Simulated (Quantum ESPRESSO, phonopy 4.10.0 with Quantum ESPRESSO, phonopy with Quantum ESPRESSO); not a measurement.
# WSe2, 1 layer: phonons by finite displacements, part 2 of 2

How does WSe2, 1 layer vibrate?

Quantum ESPRESSO 7.5; DFT PBEsol+D3(BJ), plane waves, GBRV ultrasoft pseudopotentials (first level; the others are named where they enter).

So far. Step 4 (Force constants by phonopy, Quantum ESPRESSO …): The lowest mode on the 3×3×1 mesh, acoustic ones at Γ apart, lies at 90 cm⁻¹.

**7. From forces to phonons, Quantum ESPRESSO PBEsol+D2 (own cell)**

Level of this step: DFT PBEsol+D2, plane waves, GBRV ultrasoft pseudopotentials (phonopy 4.10.0 with Quantum ESPRESSO).

phonons.py

```python
import numpy as np
import phonopy

ph = phonopy.load('phonopy_disp.yaml', produce_fc=False, is_nac=False)
f = np.load('forces.npy')
ph.forces = f - f.mean(axis=1, keepdims=True)
ph.produce_force_constants()
ph.symmetrize_force_constants()
ph.run_mesh([3, 3, 1], is_gamma_center=True)
for q, w, x in zip(ph.mesh.qpoints, ph.mesh.weights, ph.mesh.frequencies):
    print('q', np.round(q, 4), 'weight', w, 'THz', np.round(x, 3))
ph.run_mesh([15, 15, 1], is_gamma_center=True)
ph.run_thermal_properties(temperatures=[100, 300], cutoff_frequency=0.05)
for t, F, S, C in zip(*ph.thermal_properties.thermal_properties):
    print(f'T {t:.0f} K  F {F:.3f} kJ/mol  S {S:.3f} J/K/mol  Cv {C:.3f} J/K/mol')
```

On the command line:

```console
> python phonons.py
```

The log of the run:

```text
q [0. 0. 0.] weight 1 THz [-0.    -0.     0.     5.187  5.187  7.405  7.405  7.47   9.304]
q [0.3333 0.     0.    ] weight 6 THz [2.409 2.567 3.468 5.558 6.352 6.549 7.229 7.957 8.055]
q [0.3333 0.3333 0.    ] weight 2 THz [2.52  3.464 3.932 6.173 6.25  6.289 7.504 7.556 7.724]
T 100 K  F 8.769 kJ/mol  S 30.417 J/K/mol  Cv 42.938 J/K/mol
T 300 K  F -4.500 kJ/mol  S 95.255 J/K/mol  Cv 69.408 J/K/mol
```

Worked out from the results:

```
mean frequency                                                     : 184.4 cm⁻¹
highest optical zone-centre mode (no LO-TO term)                   : 310.3 cm⁻¹
lowest optical zone-centre mode                                    : 173.0 cm⁻¹
lowest mode on the q mesh (acoustic ones at the zone centre apart) : 80.36 cm⁻¹
zero-point energy per atom                                         : 34.29 meV
heat capacity at 300 K                                             : 23.17 J/(mol atoms K)
vibrational entropy at 300 K                                       : 31.92 J/(mol atoms K)
```

No LO-TO term; unit eigenvectors of the mass-weighted matrix. Modes at Γ, with each element's share of the kinetic energy:

```tsv
mode	frequency (cm⁻¹)	W %	Se %
1	0.0	54	46
2	0.0	54	46
3	0.0	54	46
4	173.0	0	100
5	173.0	0	100
6	247.0	46	54
7	247.0	46	54
8	249.2	0	100
9	310.3	46	54
```

Frequencies (cm⁻¹) at each irreducible wavevector; negative means imaginary. Frequencies by wavevector:

```tsv
q (fractions)	star	mode 1	mode 2	mode 3	mode 4	mode 5	mode 6	mode 7	mode 8	mode 9
0 0 0	1	0	0	0	173	173	247	247	249.2	310.3
0.3333 0 0	6	80.36	85.62	115.7	185.4	211.9	218.5	241.1	265.4	268.7
0.3333 0.3333 0	2	84.04	115.5	131.2	205.9	208.5	209.8	250.3	252	257.6
```

Phonopy, no LO-TO term. Phonon branches along the path, in cm⁻¹:

```tsv
point	branch 1	branch 2	branch 3	branch 4	branch 5	branch 6	branch 7	branch 8	branch 9
Γ	0	0	0	173	173	247	247	249	310
halfway	60	66	101	181	203	221	244	265	282
M	92	114	121	190	211	222	238	259	263
halfway	92	113	122	200	209	215	246	256	260
K	84	116	131	206	208	210	250	252	258
halfway	71	78	106	186	207	217	244	265	275
Γ	0	0	0	173	173	247	247	249	310
```

The phonon branches as a text plot (rows in cm⁻¹):

```
    304 |******                                           *******
    291 |      ***                                      **
    278 |         ****                              ****
    265 |    *************************      ****************
    252 |******                *****************          *******
    239 | **************************            **********  ****
    226 |      *****     *******                      ******
    213 |           **********************************
    200 |        ***             *****************    ****
    187 |    ****   *************                 ******  **
    175 |***********                                    *********
    162 |
    149 |
    136 |                              *****
    123 |               ***************     ****
    110 |           **** *****************************
     97 |         **    *  **********         ****    **
     84 |        *    *****          *********    ****  **
     71 |      ** ****                              ****  **
     58 |    **  ***                                  ****
     45 |   *  ***                                      ******
     32 |    ****                                         ****
     19 | *****                                             ****
      6 |***                                                  ***
         Γ                   M           K                      Γ
```

The phonon density of states has structure finer than the step of the table below, so its rows give means over 10 cm⁻¹, whole bins alone (the curve runs from -10 to 330 cm⁻¹). Peaks (cm⁻¹: height): Se 90.4: 0.0315, 113.9: 0.0270, 190.8: 0.0498, 212.2: 0.126, 244.2: 0.06, 263.4: 0.101; W 90.4: 0.0475, 118.2: 0.0384, 244.2: 0.0532, 263.4: 0.0478.

Phonopy on the run's constants, 19x19x1 mesh, Gaussian sigma 2.4 cm-1. The phonon density of states by wavenumber; means over each step; values in 1/cm⁻¹/cell:

```tsv
wavenumber (cm⁻¹)	Se	W
0	4.6e-4	5.3e-4
10	0.00142	0.00161
20	0.00256	0.00285
30	0.00376	0.00411
40	0.00501	0.00540
50	0.00571	0.00616
60	0.00680	0.00739
70	0.00917	0.00996
80	0.0134	0.0162
90	0.0251	0.0375
100	0.0122	0.0159
110	0.0214	0.0283
120	0.0190	0.0296
130	0.00382	0.00445
140	5.0e-5	5.5e-5
150	0	0
160	2.0e-6	0
170	0.00716	5.4e-6
180	0.0326	9.3e-5
190	0.0459	3.1e-4
200	0.0359	4.5e-4
210	0.0979	9.4e-4
220	0.0610	0.00258
230	0.00928	0.00197
240	0.0331	0.0281
250	0.0310	0.0262
260	0.0727	0.0391
270	0.0269	0.0153
280	0.00564	0.00532
290	0.00465	0.00422
300	0.00399	0.00352
310	0.00199	0.00173
320	1.4e-5	1.2e-5
```

Harmonic thermodynamic functions per atom, summed by phonopy over a mesh off the zone centre; melting is ignored. Thermodynamic functions:

```tsv
T (K)	F_vib (meV/atom)	S (J/mol-atom/K)	C_V (J/mol-atom/K)
0	34.29	0	0
50	33.69	3.373	6.017
100	30.2	10.27	14.35
200	12.68	22.88	21.24
300	-15.96	31.92	23.17
400	-52.71	38.71	23.92
500	-95.72	44.09	24.28
600	-143.8	48.53	24.48
700	-196.1	52.32	24.6
800	-252.1	55.61	24.68
900	-311.2	58.52	24.74
1000	-373.2	61.12	24.77
```

The highest optical mode at Γ goes from 313.1 cm⁻¹ in the first level to 310.3 cm⁻¹, in a cell 2.2 % larger, which alone would push it that way.

**8. Side by side: Quantum ESPRESSO PBEsol+D3(BJ) GBRV ultrasoft 40 (own cell) and Quantum ESPRESSO PBEsol+D2 GBRV ultrasoft 40 (own cell)**

Modes are matched by rank at each shared wavevector, so modes of unlike symmetry can be paired where their order differs.

Worked out from the results:

- root-mean-square difference: 7.18 cm⁻¹
- largest difference: 15.58 cm⁻¹
- root-mean-square difference on the path: 7.2 cm⁻¹
- largest difference on the path: 15.6 cm⁻¹

The 12 of 24 modes that differ most. Frequencies side by side:

```tsv
q (reciprocal lattice)	mode	Quantum ESPRESSO PBEsol+D3(BJ) GBRV ultrasoft 40 (own cell) (cm⁻¹)	Quantum ESPRESSO PBEsol+D2 GBRV ultrasoft 40 (own cell) (cm⁻¹)
0.3333 0 0	1	90.42	80.36
0.3333 0 0	2	92.19	85.62
0.3333 0 0	3	127.7	115.7
0.3333 0 0	5	218.1	211.9
0.3333 0 0	6	224.2	218.5
0.3333 0.3333 0	1	99.62	84.04
0.3333 0.3333 0	2	125	115.5
0.3333 0.3333 0	3	143.1	131.2
0.3333 0.3333 0	5	215.3	208.5
0.3333 0.3333 0	6	217	209.8
0.3333 0.3333 0	7	258.8	250.3
0.3333 0.3333 0	8	259.7	252
```

Lines: Quantum ESPRESSO PBEsol+D3(BJ) GBRV ultrasoft 40 (own cell). Phonon branches along the path, in cm⁻¹:

```tsv
point	branch 1	branch 2	branch 3	branch 4	branch 5	branch 6	branch 7	branch 8	branch 9
Γ	0	0	0	175	175	250	250	251	313
halfway	65	75	112	185	209	225	248	270	286
M	103	122	133	195	216	230	245	266	269
halfway	106	122	133	206	214	222	253	262	266
K	100	125	143	211	215	217	259	260	262
halfway	76	88	117	190	213	222	250	269	280
Γ	0	0	0	175	175	250	250	251	313
```

The same for Quantum ESPRESSO PBEsol+D2 GBRV ultrasoft 40 (own cell):

```tsv
point	branch 1	branch 2	branch 3	branch 4	branch 5	branch 6	branch 7	branch 8	branch 9
Γ	0	0	0	173	173	247	247	249	310
M	92	114	121	190	211	222	238	259	263
K	84	116	131	206	208	210	250	252	258
Γ	0	0	0	173	173	247	247	249	310
```

The first set of phonon branches as a text plot (rows in cm⁻¹):

```
    307 |******                                           *******
    294 |      ***                                    ****
    280 |         ****                              **
    267 |    ***********************************************
    254 |***********            *********************************
    241 | *****     ************                            ****
    228 |      *********************                ********
    215 |         ************************************
    202 |        *            *******         ****    ****
    189 |    **** ************                    ******  ****
    176 |*********                                      *********
    163 |
    150 |
    137 |               ************************
    124 |           ****   *******************  ****
    111 |         **     **     *****         ****  ****
     98 |        *    **********     *********  ****    **
     85 |      **   ****                          ****
     72 |         **                                ****  **
     59 |    *******                                  ****
     46 |   ***  *                                      ******
     33 |   *  **                                         ****
     20 | *****                                             ****
      7 |***                                                  ***
         Γ                   M           K                      Γ
```

Differences on the mesh leave out the acoustic modes at Γ and count each listed wavevector once.

The largest difference on the solved modes is 15.6 cm⁻¹, 5.0 % of the first level's highest frequency, between 100 and 84 cm⁻¹ as paired by rank.

**9. All levels side by side**

Results and cost are set side by side.

No LO-TO term in any row. Ladder, by row:

```tsv
level	volume (Å³/atom)	highest (cm⁻¹)	mean (cm⁻¹)	softest on the mesh (cm⁻¹)	zero-point energy (eV/cell)	CPU time (s)	supercell
Quantum ESPRESSO PBEsol+D3(BJ) GBRV ultrasoft 40 (own cell)	55.71	313.1	191.1	90.4	0.1066	20718	3x3x1
Quantum ESPRESSO PBEsol+D2 GBRV ultrasoft 40 (own cell)	56.9	310.3	184.4	80.4	0.1029	21198	3x3x1
```

The highest mode spans 310.3 to 313.1 cm⁻¹ over the rows.

**10. Outcome**

```json
{
  "space group after relaxation": "P-6m2",
  "highest optical zone-centre mode (no LO-TO term) (first level)": "313.1 cm⁻¹",
  "lowest mode on the q mesh (acoustic ones at the zone centre apart) (first level)": "90.4 cm⁻¹",
  "zero-point energy per atom (first level)": "35.5 meV",
  "heat capacity at 300 K (first level)": "23.1 J/(mol atoms K)",
  "highest frequency, Quantum ESPRESSO PBEsol+D3(BJ) GBRV ultrasoft 40 (own cell)": "313.1 cm⁻¹",
  "highest frequency, Quantum ESPRESSO PBEsol+D2 GBRV ultrasoft 40 (own cell)": "310.3 cm⁻¹"
}
```

What this shows: Each in its own relaxed cell, Quantum ESPRESSO PBEsol+D2 GBRV ultrasoft 40 misses Quantum ESPRESSO PBEsol+D3(BJ) GBRV ultrasoft 40 by 2.3 % of its highest frequency (root mean square). With Quantum ESPRESSO PBEsol+D3(BJ), WSe2 is stable on the wavevectors solved, and its spectrum reaches 313 cm⁻¹. Where modes are paired by rank, a crossing of modes can hide larger changes than these shares show. These are harmonic frequencies at zero temperature: anharmonic shifts and linewidths and thermal expansion are left out. Spin-orbit coupling is left out, which can matter for the heavy elements here. The sheet is repeated along c with vacuum between and no cut of the Coulomb interaction; the bending branch near Γ is rough. The cell holds a single layer. Volumes include the vacuum, so their changes are changes of area.

Wall times in the study that this comes from, which may hold more runs than are used here (Quantum ESPRESSO, WSe2), all on 4 threads of Arm Neoverse N1, shared host:

| run | level | atoms | k-mesh | supercell | wall time |
| --- | --- | --- | --- | --- | --- |
| relax cell and atoms | PBEsol+D3(BJ) | 3 | 9×9×1 | – | 2.8 min |
| forces on displaced supercells | PBEsol+D3(BJ) | 3 in the unit cell | 3×3×1 | 3×3×1 | 84 min |
| forces on displaced supercells | PBEsol+D2 | 3 in the unit cell | 3×3×1 | 3×3×1 | 85 min |

[Host names and launcher messages were left out of these logs when they were recorded.]

[Logs are printed without paths, hosts, clocks, repeated set-up lines and the standing remarks that a program may print on its own settings, such as how far it seeks lower states.]

[Hosts, paths, dates, database ids (printed as entryN), source tags and the programs' standing remarks are cut or masked in the printed files.]
